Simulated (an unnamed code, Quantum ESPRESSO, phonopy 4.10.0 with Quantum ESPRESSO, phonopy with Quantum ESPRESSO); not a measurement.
# LiY (Pm-3m): converging finite-displacement phonons, part 2 of 2

Aim: how the phonons of LiY (Pm-3m) from displaced cells move with one setting.

Quantum ESPRESSO 7.5; DFT PBEsol, plane waves, GBRV ultrasoft pseudopotentials (first level; the others are named where they enter).

So far, highest optical zone-centre mode (no LO-TO term) (cm⁻¹): step 5 (from forces to phonons, k mesh 16×16×16) 330; step 7 (k-mesh 4×4×4) 323.

The structure was built from a prototype and need not be the compound's stable phase.

**10. From forces to phonons, k mesh 6×6×6**

phonons.py reads:

```python
import numpy as np
import phonopy

ph = phonopy.load('phonopy_disp.yaml', produce_fc=False, is_nac=False)
f = np.load('forces.npy')
ph.forces = f - f.mean(axis=1, keepdims=True)
ph.produce_force_constants()
ph.symmetrize_force_constants()
ph.run_qpoints([[0, 0, 0]])
print('THz', np.round(ph.qpoints.frequencies[0], 3))
ph.set_irreps([0, 0, 0], degeneracy_tolerance=0.05)
ph.show_irreps()
```

Run with:

```sh
$ python phonons.py
```

The program printed:

```text
THz [-0.     0.     0.     9.858  9.858  9.858]

-------------------------------
  Irreducible representations
-------------------------------
q-point: [0. 0. 0.]
Point group: m-3m
Point group at q-point: m-3m

Original rotation matrices:

     1         2         3         4         5         6
 --------  --------  --------  --------  --------  --------
  1  0  0  -1  0  0   0 -1  0   0  1  0  -1  0  0   1  0  0
  0  1  0   0 -1  0   1  0  0  -1  0  0   0 -1  0   0  1  0
  0  0  1   0  0 -1   0  0  1   0  0 -1   0  0  1   0  0 -1

     7         8         9        10        11        12
 --------  --------  --------  --------  --------  --------
[...]
13        14        15        16        17        18
 --------  --------  --------  --------  --------  --------
[...]
37        38        39        40        41        42
[...]
43        44        45        46        47        48
[...]
Transformation matrix:

 1.000  0.000  0.000
 0.000  1.000  0.000
 0.000  0.000  1.000

[...]
C4        S4       C4^2       sgh       C2        sgd
[...]
C4^2       sgh       C2        sgd       C3        S6
[...]
C2        sgd       C3        S6        C4        S4
[...]
C3        S6        C2        sgd       C3        S6
[...]
C4        S4        C3        S6        C4        S4
[...]
C3        S6        C2        sgd       C3        S6
 --------  --------  --------  --------  --------  --------
[...]
C2        sgd       C3        S6        C4        S4
 --------  --------  --------  --------  --------  --------
[...]
0  0 -1   0  0  1   0  0 -1   0  0  1   0  0 -1   0  0  1
  0 -1  0   0  1  0  -1  0  0   1  0  0   0  1  0   0 -1  0

Character table:

  1 (  -0.000): T1u
    ( 3,   0.0) ( 3, 180.0) ( 1,   0.0) ( 1, 180.0) ( 1, 180.0) ( 1,   0.0)
    ( 1,   0.0) ( 1, 180.0) ( 1, 180.0) ( 1,   0.0) ( 1, 180.0) ( 1,   0.0)
    ( 1, 180.0) ( 1,   0.0) ( 1, 180.0) ( 1,   0.0) ( 0,   0.0) ( 0,   0.0)
[...]
4 (   9.858): T1u
[...]
( 0,   0.0) ( 0,   0.0) ( 1, 180.0) ( 1,   0.0) ( 0,   0.0) ( 0,   0.0)
    ( 1, 180.0) ( 1,   0.0) ( 0,   0.0) ( 0,   0.0) ( 1,   0.0) ( 1, 180.0)
```

The highest optical mode goes from 329.7 cm⁻¹ in the first run to 328.8 cm⁻¹ in the same cell.

**11. Side by side: Quantum ESPRESSO PBEsol GBRV ultrasoft 45 (own cell), k 16x16x16 and Quantum ESPRESSO PBEsol GBRV ultrasoft 45, k 6x6x6**

Modes are paired by rank here, not by symmetry.

Numbers from this step:

```
root-mean-square difference : 0.88 cm⁻¹
largest difference          : 0.88 cm⁻¹
```

Mode numbers are those of the first run; the acoustic modes at Γ are left out. Frequencies side by side, by row:

```
q (reciprocal lattice)  mode  Quantum ESPRESSO PBEsol GBRV ultrasoft 45 (own cell), k 16x16x16 (cm⁻¹)  Quantum ESPRESSO PBEsol GBRV ultrasoft 45, k 6x6x6 (cm⁻¹)
                 0 0 0     4                                                                    329.7                                                      328.8
                 0 0 0     5                                                                    329.7                                                      328.8
                 0 0 0     6                                                                    329.7                                                      328.8
```

The largest difference on the solved modes is 0.88 cm⁻¹, 0.27 % of the first level's highest frequency.

**12. Forces on displaced atoms, k mesh 9×9×9**

forces.py reads:

```python
import os
import numpy as np
from ase.io import read, write
from ase.calculators.espresso import Espresso, EspressoProfile
from glob import glob

def calculator(label):
    return Espresso(profile=EspressoProfile(command='mpirun -n 4 pw.x -nk 4', pseudo_dir=os.path.abspath('pseudo')), directory=label,
                    pseudopotentials={'Li': 'Li.upf', 'Y': 'Y.upf'}, kpts=(9, 9, 9),
                    input_data=dict(ecutwfc=45.0, ecutrho=270.0, occupations='smearing', smearing='fd', degauss=0.00735, conv_thr=1e-10,
                                    mixing_beta=0.7, electron_maxstep=200, tprnfor=True, tstress=False, disk_io='none'))

forces = []
for name in sorted(glob('POSCAR-*')):
    atoms = read(name, format='vasp')
    atoms.calc = calculator(name.replace('POSCAR', 'disp'))
    forces.append(atoms.get_forces())
    print(name, 'energy', round(atoms.get_potential_energy(), 6), 'eV  largest force', round(float(abs(forces[-1]).max()), 5), 'eV/A', flush=True)
np.save('forces.npy', np.array(forces))
```

POSCAR reads:

```
Li Y 
 1.0000000000000000
     3.6821204000000001    0.0000000000000000    0.0000000000000000
     0.0000000000000000    3.6821204000000001    0.0000000000000000
     0.0000000000000000    0.0000000000000000    3.6821204000000001
 Li  Y  
   1   1
Direct
  0.0000000000000000  0.0000000000000000  0.0000000000000000
  0.5000000000000000  0.5000000000000000  0.5000000000000000
```

displace.py reads:

```python
import phonopy
from phonopy.interface.calculator import read_crystal_structure, write_supercells_with_displacements

cell, info = read_crystal_structure('POSCAR', interface_mode='vasp')
ph = phonopy.Phonopy(cell, supercell_matrix=[1, 1, 1], primitive_matrix='P')
ph.generate_displacements(distance=0.02)
write_supercells_with_displacements('vasp', ph.supercell, ph.supercells_with_displacements)
ph.save('phonopy_disp.yaml')
print(len(ph.supercells_with_displacements), 'displaced supercells of', len(ph.supercell), 'atoms')
```

Run with:

```sh
$ python displace.py
$ python forces.py
```

The program printed:

```text
POSCAR-001 energy -1455.901456 eV  largest force 0.05142 eV/A
POSCAR-002 energy -1455.901457 eV  largest force 0.05141 eV/A
```

The largest force component is 0.051 eV/Å.

**13. Force constants by phonopy, k mesh 9×9×9**

phonons.py is that of step 10.

Run with:

```sh
$ python phonons.py
```

The program printed:

```text
THz [-0.    -0.     0.     9.879  9.879  9.879]

-------------------------------
  Irreducible representations
-------------------------------
q-point: [0. 0. 0.]
Point group: m-3m
Point group at q-point: m-3m

Original rotation matrices:

     1         2         3         4         5         6
 --------  --------  --------  --------  --------  --------
  1  0  0  -1  0  0   0 -1  0   0  1  0  -1  0  0   1  0  0
  0  1  0   0 -1  0   1  0  0  -1  0  0   0 -1  0   0  1  0
  0  0  1   0  0 -1   0  0  1   0  0 -1   0  0  1   0  0 -1

     7         8         9        10        11        12
 --------  --------  --------  --------  --------  --------
[...]
13        14        15        16        17        18
 --------  --------  --------  --------  --------  --------
[...]
37        38        39        40        41        42
[...]
43        44        45        46        47        48
[...]
Transformation matrix:

 1.000  0.000  0.000
 0.000  1.000  0.000
 0.000  0.000  1.000

[...]
C4        S4       C4^2       sgh       C2        sgd
[...]
C4^2       sgh       C2        sgd       C3        S6
[...]
C2        sgd       C3        S6        C4        S4
[...]
C3        S6        C2        sgd       C3        S6
[...]
C4        S4        C3        S6        C4        S4
[...]
C3        S6        C2        sgd       C3        S6
 --------  --------  --------  --------  --------  --------
[...]
C2        sgd       C3        S6        C4        S4
 --------  --------  --------  --------  --------  --------
[...]
0  0 -1   0  0  1   0  0 -1   0  0  1   0  0 -1   0  0  1
  0 -1  0   0  1  0  -1  0  0   1  0  0   0  1  0   0 -1  0

Character table:

  1 (  -0.000): T1u
    ( 3,   0.0) ( 3, 180.0) ( 1,   0.0) ( 1, 180.0) ( 1, 180.0) ( 1,   0.0)
    ( 1,   0.0) ( 1, 180.0) ( 1, 180.0) ( 1,   0.0) ( 1, 180.0) ( 1,   0.0)
    ( 1, 180.0) ( 1,   0.0) ( 1, 180.0) ( 1,   0.0) ( 0,   0.0) ( 0,   0.0)
[...]
4 (   9.879): T1u
[...]
( 0,   0.0) ( 0,   0.0) ( 1, 180.0) ( 1,   0.0) ( 0,   0.0) ( 0,   0.0)
    ( 1, 180.0) ( 1,   0.0) ( 0,   0.0) ( 0,   0.0) ( 1,   0.0) ( 1, 180.0)
```

The highest optical mode goes from 329.7 cm⁻¹ in the first run to 329.5 cm⁻¹ in the same cell.

**14. Side by side: Quantum ESPRESSO PBEsol GBRV ultrasoft 45 (own cell), k 16x16x16 and Quantum ESPRESSO PBEsol GBRV ultrasoft 45, k 9x9x9**

Modes are paired by rank here, not by symmetry.

Worked out from the results:

* root-mean-square difference: 0.19 cm⁻¹
* largest difference: 0.19 cm⁻¹

Mode numbers are those of the first run; the acoustic modes at Γ are left out. Frequencies side by side, by row:

```
q (reciprocal lattice)  mode  Quantum ESPRESSO PBEsol GBRV ultrasoft 45 (own cell), k 16x16x16 (cm⁻¹)  Quantum ESPRESSO PBEsol GBRV ultrasoft 45, k 9x9x9 (cm⁻¹)
                 0 0 0     4                                                                    329.7                                                      329.5
                 0 0 0     5                                                                    329.7                                                      329.5
                 0 0 0     6                                                                    329.7                                                      329.5
```

The largest difference on the solved modes is 0.19 cm⁻¹, 0.058 % of the first level's highest frequency.

**15. Forces on displaced atoms, k mesh 12×12×12**

forces.py: that of step 12 with these lines changed.

```diff
@@ -8,3 +8,3 @@
     return Espresso(profile=EspressoProfile(command='mpirun -n 4 pw.x -nk 4', pseudo_dir=os.path.abspath('pseudo')), directory=label,
-                    pseudopotentials={'Li': 'Li.upf', 'Y': 'Y.upf'}, kpts=(9, 9, 9),
+                    pseudopotentials={'Li': 'Li.upf', 'Y': 'Y.upf'}, kpts=(12, 12, 12),
                     input_data=dict(ecutwfc=45.0, ecutrho=270.0, occupations='smearing', smearing='fd', degauss=0.00735, conv_thr=1e-10,
```

POSCAR is that of step 12.

displace.py is that of step 12.

Run with:

```sh
$ python displace.py
$ python forces.py
```

The program printed:

```text
POSCAR-001 energy -1455.903725 eV  largest force 0.05157 eV/A
POSCAR-002 energy -1455.903725 eV  largest force 0.0515 eV/A
```

The largest force component is 0.052 eV/Å.

**16. Force constants by phonopy, k mesh 12×12×12**

phonons.py is that of step 13.

Run with:

```sh
$ python phonons.py
```

The program printed:

```text
THz [-0.   -0.    0.    9.89  9.89  9.89]

-------------------------------
  Irreducible representations
-------------------------------
q-point: [0. 0. 0.]
Point group: m-3m
Point group at q-point: m-3m

Original rotation matrices:

     1         2         3         4         5         6
 --------  --------  --------  --------  --------  --------
  1  0  0  -1  0  0   0 -1  0   0  1  0  -1  0  0   1  0  0
  0  1  0   0 -1  0   1  0  0  -1  0  0   0 -1  0   0  1  0
  0  0  1   0  0 -1   0  0  1   0  0 -1   0  0  1   0  0 -1

     7         8         9        10        11        12
 --------  --------  --------  --------  --------  --------
[...]
13        14        15        16        17        18
 --------  --------  --------  --------  --------  --------
[...]
37        38        39        40        41        42
[...]
43        44        45        46        47        48
[...]
Transformation matrix:

 1.000  0.000  0.000
 0.000  1.000  0.000
 0.000  0.000  1.000

Rotation matrices after transformation matrix:

[...]
C4        S4       C4^2       sgh       C2        sgd
[...]
C4^2       sgh       C2        sgd       C3        S6
[...]
C2        sgd       C3        S6        C4        S4
[...]
C3        S6        C2        sgd       C3        S6
[...]
C4        S4        C3        S6        C4        S4
[...]
C3        S6        C2        sgd       C3        S6
 --------  --------  --------  --------  --------  --------
[...]
C2        sgd       C3        S6        C4        S4
 --------  --------  --------  --------  --------  --------
[...]
0  0 -1   0  0  1   0  0 -1   0  0  1   0  0 -1   0  0  1
  0 -1  0   0  1  0  -1  0  0   1  0  0   0  1  0   0 -1  0

Character table:

  1 (  -0.000): T1u
    ( 3,   0.0) ( 3, 180.0) ( 1,   0.0) ( 1, 180.0) ( 1, 180.0) ( 1,   0.0)
    ( 1,   0.0) ( 1, 180.0) ( 1, 180.0) ( 1,   0.0) ( 1, 180.0) ( 1,   0.0)
    ( 1, 180.0) ( 1,   0.0) ( 1, 180.0) ( 1,   0.0) ( 0,   0.0) ( 0,   0.0)
[...]
4 (   9.890): T1u
[...]
( 0,   0.0) ( 0,   0.0) ( 1, 180.0) ( 1,   0.0) ( 0,   0.0) ( 0,   0.0)
    ( 1, 180.0) ( 1,   0.0) ( 0,   0.0) ( 0,   0.0) ( 1,   0.0) ( 1, 180.0)
```

The highest optical mode goes from 329.7 cm⁻¹ in the first run to 329.9 cm⁻¹ in the same cell.

**17. The two compared: Quantum ESPRESSO PBEsol GBRV ultrasoft 45 (own cell), k 16x16x16 and Quantum ESPRESSO PBEsol GBRV ultrasoft 45, k 12x12x12**

Modes are paired by rank here, not by symmetry.

Worked out from the results:

- root-mean-square difference: 0.18 cm⁻¹
- largest difference: 0.18 cm⁻¹

Mode numbers are those of the first run; the acoustic modes at Γ are left out. Frequencies side by side, by row:

```
q (reciprocal lattice)  mode  Quantum ESPRESSO PBEsol GBRV ultrasoft 45 (own cell), k 16x16x16 (cm⁻¹)  Quantum ESPRESSO PBEsol GBRV ultrasoft 45, k 12x12x12 (cm⁻¹)
                 0 0 0     4                                                                    329.7                                                         329.9
                 0 0 0     5                                                                    329.7                                                         329.9
                 0 0 0     6                                                                    329.7                                                         329.9
```

The largest difference on the solved modes is 0.18 cm⁻¹, 0.055 % of the first level's highest frequency.

**18. The ladder**

Results are set side by side.

Optical modes at the zone centre, no LO-TO term. Levels:

```
                                                           level  volume (Å³/atom)  highest (cm⁻¹)  median (cm⁻¹)  lowest optical (cm⁻¹)  imaginary modes
Quantum ESPRESSO PBEsol GBRV ultrasoft 45 (own cell), k 16x16x16             24.96           329.7          329.7                  329.7                0
              Quantum ESPRESSO PBEsol GBRV ultrasoft 45, k 4x4x4             24.96           323.2          323.2                  323.2                0
              Quantum ESPRESSO PBEsol GBRV ultrasoft 45, k 6x6x6             24.96           328.8          328.8                  328.8                0
              Quantum ESPRESSO PBEsol GBRV ultrasoft 45, k 9x9x9             24.96           329.5          329.5                  329.5                0
           Quantum ESPRESSO PBEsol GBRV ultrasoft 45, k 12x12x12             24.96           329.9          329.9                  329.9                0
```

The highest mode spans 323.2 to 329.9 cm⁻¹ over the rows.

**19. Summary of results**

| Quantity | Value |
| --- | --- |
| space group after relaxation | Pm-3m |
| highest and lowest optical mode, Quantum ESPRESSO PBEsol GBRV ultrasoft 45 (own cell), k 16x16x16 | 330 and 330 cm⁻¹ |
| highest and lowest optical mode, Quantum ESPRESSO PBEsol GBRV ultrasoft 45, k 4x4x4 | 323 and 323 cm⁻¹ |
| highest and lowest optical mode, Quantum ESPRESSO PBEsol GBRV ultrasoft 45, k 6x6x6 | 329 and 329 cm⁻¹ |
| highest and lowest optical mode, Quantum ESPRESSO PBEsol GBRV ultrasoft 45, k 9x9x9 | 330 and 330 cm⁻¹ |
| highest and lowest optical mode, Quantum ESPRESSO PBEsol GBRV ultrasoft 45, k 12x12x12 | 330 and 330 cm⁻¹ |
| highest optical zone-centre mode (no LO-TO term) (first level) | 329.7 cm⁻¹ |

Of the settings tried, k 6x6x6, k 9x9x9 and k 12x12x12 hold all modes within 3 cm⁻¹ of the first run, whose highest mode lies at 330 cm⁻¹. With Quantum ESPRESSO PBEsol the optical modes of LiY at the zone centre lie at 330 cm⁻¹, so it is stable at Γ. No row of the table has an imaginary mode at the zone centre; other wavevectors were not solved. Against the first run, k 12x12x12 comes nearest (0.2 cm⁻¹ at most) and k 4x4x4 is farthest (6.5 cm⁻¹). The first run is the reference of this series, not a converged limit; all members share its relaxed cell. These are harmonic frequencies at zero temperature: anharmonic shifts and linewidths and thermal expansion are left out. In a metal the frequencies hang on the k mesh and the smearing, most of all near Kohn anomalies. The unnamed code's run uses PAW files made for PBE under another functional. The structure is a hypothetical one, built on a prototype.

[Host names and launcher messages were left out of these logs when they were recorded.]

[Logs are printed without paths, hosts, clocks, repeated set-up lines and the standing remarks that a program may print on its own settings, such as how far it seeks lower states.]

[Hosts, paths, dates, database ids (printed as entryN), source tags and the programs' standing remarks are cut or masked in the printed files.]
